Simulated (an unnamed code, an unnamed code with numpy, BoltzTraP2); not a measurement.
# Strain and the band edges of Ba2SeS (invented, CuAu-ordered zincblende type), part 2 of 2

What does a small strain do to the gap and valleys of Ba2SeS (invented, CuAu-ordered zincblende type)? The cell was relaxed beforehand at this level; its volume lies 10.6 % under that of the starting entry.

unnamed code; DFT PBE, scalar-relativistic, plane waves, PAW.

So far. Step 5 (Strained cell: uniform, -0.5 %): The pressure is 0.39 GPa.

## Step 8: Strained cell: along z, +0.5 % (continued)

From the run's Fermi level; bands 1 to 21 are filled. Levels at the listed points:

```
     k1       k2   k3  band 19 (eV)  band 20 (eV)  band 21 (eV)  band 22 (eV)  band 23 (eV)  band 24 (eV)
      0        0    0        -1.921        -1.283        -1.283         1.277         2.064         3.122
    0.5      0.5  0.5        -1.744        -1.348        -1.277          1.95           2.1         2.882
-0.3944  -0.3944    0        -1.391         -1.36        -1.307          1.97         2.131          3.04
-0.3944   0.3944    0        -1.391         -1.36        -1.307          1.97         2.131          3.04
    0.5      0.5  0.5        -1.744        -1.348        -1.277          1.95           2.1         2.882
```

## Step 9: Strained cell: along z, -0.5 %

The opposite sign, so that central differences cancel the even orders.

The cell differs from the one that the last finished run ended in (c 7.202 → 7.130 Å).

File input.yaml:

```yaml
crystal:
  lattice:
    - [5.0764506857, 0.0, 0.0]
    - [0.0, 5.0764506857, 0.0]
    - [0.0, 0.0, 7.1302210449]
  atoms:
    - { symbol: S, position: [0.0, 0.0, 0.0] }
    - { symbol: Se, position: [0.5, 0.5, 0.5] }
    - { symbol: Ba, position: [0.0, 0.5, 0.2381051615] }
    - { symbol: Ba, position: [0.5, 0.0, 0.7618948385] }
kpoints:
  mp_grid: { grid: [4, 4, 4] }
hamiltonian:
  xc: pbe
scf:
  occupations: { method: gaussian, width: 0.01 }
  n_extra_bands: 7
output:
  forces: true
  stress: true
  eigenvalues: true
  eigenstates:
    kpoints:
      - [0.0, 0.0, 0.0]
      - [0.5, 0.5, 0.5]
      - [-0.394419372, -0.394419372, 0.0]
      - [-0.394419372, 0.394419372, 0.0]
      - [0.5, 0.5, 0.5]
  write_potential: true
  volumetric_format: npy
relax:
  adjacent_minimum: "off"
  f_tol: 0.002
  max_steps: 30
```

On the command line:

```sh
$ dft run input.yaml --threads 2 --pin off --max-ram 5120MiB --backend cpu --events-out ev --progress --plain --runs-dir out
```

Numbers of over 12 decimals in the logs are rounded to 6 here.

What it wrote:

```text
[...]
Crystal: 4 atoms, lattice volume = 183.748 Å³
Basis set: ecut = 420 eV, 3579 PW (Γ), exchange–correlation on 72×72×96 points (8 copies of the dense FFT grid, shifted against one another)
Bands: 28, of which v1, the nominal top of the filled ones, is band 21 counted from 1 (20 counted from 0)
Symmetry: 8 space group operations
[...]
k-point 17: bands = [... 17 lower, 2.8503, 2.8503, 3.2677, 3.3381, 6.5525, 6.7022, 7.4891, 7.4891, ... 3 higher]
--- Relaxed structure (3 steps of the walk, 3 accepted, 0 SCFs on fresh bases) ---
  F+E_penalty+E_count = -18277.68417064 eV   max|allowed force component| = 1.401e-4 eV/Å
  atoms:
    - { symbol: S, position: [0, 0.0, 0.0] }
    - { symbol: Se, position: [0.500000, 0.500000, 0.5] }
    - { symbol: Ba, position: [0, 0.500000, 0.238002] }
    - { symbol: Ba, position: [0.500000, 0.0, 0.761998] }
[key lines of the parts left out:]
SCF converged after 4 iterations
Free energy (F): -18277.684171 eV
Fermi energy:    4.617465 eV
P = ⅓ Tr σ = 0.1264 GPa (1.264 kbar)
```

Elapsed: 12 s, on 2 threads of Intel Xeon Platinum 8375C at 2.90GHz (Ice Lake), shared host; peak memory 0.51 GiB.

From the run's Fermi level; bands 1 to 21 are filled. Levels at the listed points:

```
     k1       k2   k3  band 19 (eV)  band 20 (eV)  band 21 (eV)  band 22 (eV)  band 23 (eV)  band 24 (eV)
      0        0    0        -1.944          -1.3          -1.3         1.279         2.071         3.134
    0.5      0.5  0.5        -1.767         -1.35        -1.279         1.935         2.085         2.872
-0.3944  -0.3944    0        -1.395        -1.374        -1.321         1.955         2.115         3.036
-0.3944   0.3944    0        -1.395        -1.374        -1.321         1.955         2.115         3.036
    0.5      0.5  0.5        -1.767         -1.35        -1.279         1.935         2.085         2.872
```

## Step 10: Deformation potentials

Levels of different cells share no zero. Differences between bands need none; single edges are taken against the potential at the nuclei and a deep semicore band.

This step: DFT PBE, scalar-relativistic, plane waves, PAW (unnamed code with numpy post-processing).

This step gave:

- modulus for uniform scaling (Voigt): 25.6 GPa
- conduction volume potential: -1.525 eV, from the deepest semicore band
- valence volume potential: -0.292 eV, from the deepest semicore band
- longitudinal constants: 33.1, 33.1, 27.4 GPa, along x, y and z of the run's Cartesian frame, ions relaxed
- bulk modulus: 25.6 GPa
- volume deformation potential of the gap: -1.234 eV, dE_gap/dlnV
- pressure coefficient of the gap: 48.3 meV/GPa

Central differences at +-0.005; hydro per unit volume strain; mean over a degenerate set; potential at the nuclei: smooth potential under a Gaussian of 0.2 Å, mean over atoms; neither reference gives absolute potentials; axial rows are left out, since a level close to the edge can cross it under strain. Deformation, by row:

```
strain        band     point  kx (Å⁻¹)  ky (Å⁻¹)  kz (Å⁻¹)  dE/d(strain), from the electrostatic potential at the nuclei (eV)  the same from the deepest semicore band (eV)  lowest branch less the mean (eV)  highest branch less the mean (eV)
 hydro  conduction         Γ         0         0         0                                                              0.373                                        -1.525                                 -                                  -
 hydro  conduction         A    -0.619    -0.619    -0.438                                                              1.454                                        -0.445                                 -                                  -
 hydro  conduction  Γ-M 0.79    -0.488    -0.488         0                                                               1.44                                        -0.459                                 -                                  -
 hydro     valence         A    -0.619    -0.619    -0.438                                                              1.607                                        -0.292                                 -                                  -
```

One per cent more volume, by uniform scaling, moves the gap of 2.56 eV by -12 meV.

## Step 11: Summary of results

* modulus for uniform scaling (Voigt): 25.6 GPa
* conduction volume potential: -1.525 eV, from the deepest semicore band
* valence volume potential: -0.292 eV, from the deepest semicore band
* longitudinal constants: 33.1, 33.1, 27.4 GPa, along x, y and z of the run's Cartesian frame, ions relaxed
* bulk modulus: 25.6 GPa
* volume deformation potential of the gap: -1.234 eV, dE_gap/dlnV
* pressure coefficient of the gap: 48.3 meV/GPa

The gap changes by -1.23 eV per unit of uniform volume strain, and by 48 meV per GPa of hydrostatic pressure. Uniform shrinking of the cell opens the gap. Differences between bands need no reference. Shifts of a single edge depend on the reference, and neither one used here is absolute. Spin–orbit coupling is left out, which can shift and split bands of the heavier elements. The structure was built on a prototype and is not known to exist; its stability against other structures was not tested.

[Launcher and loader lines and one remark on files are left out of these logs.]

[Logs are printed without paths, hosts, clocks, repeated set-up lines and the standing remarks that a program may print on its own settings, such as how far it seeks lower states.]

[Hosts, paths, dates, database ids (printed as entryN), source tags and the programs' standing remarks are cut or masked in the printed files.]
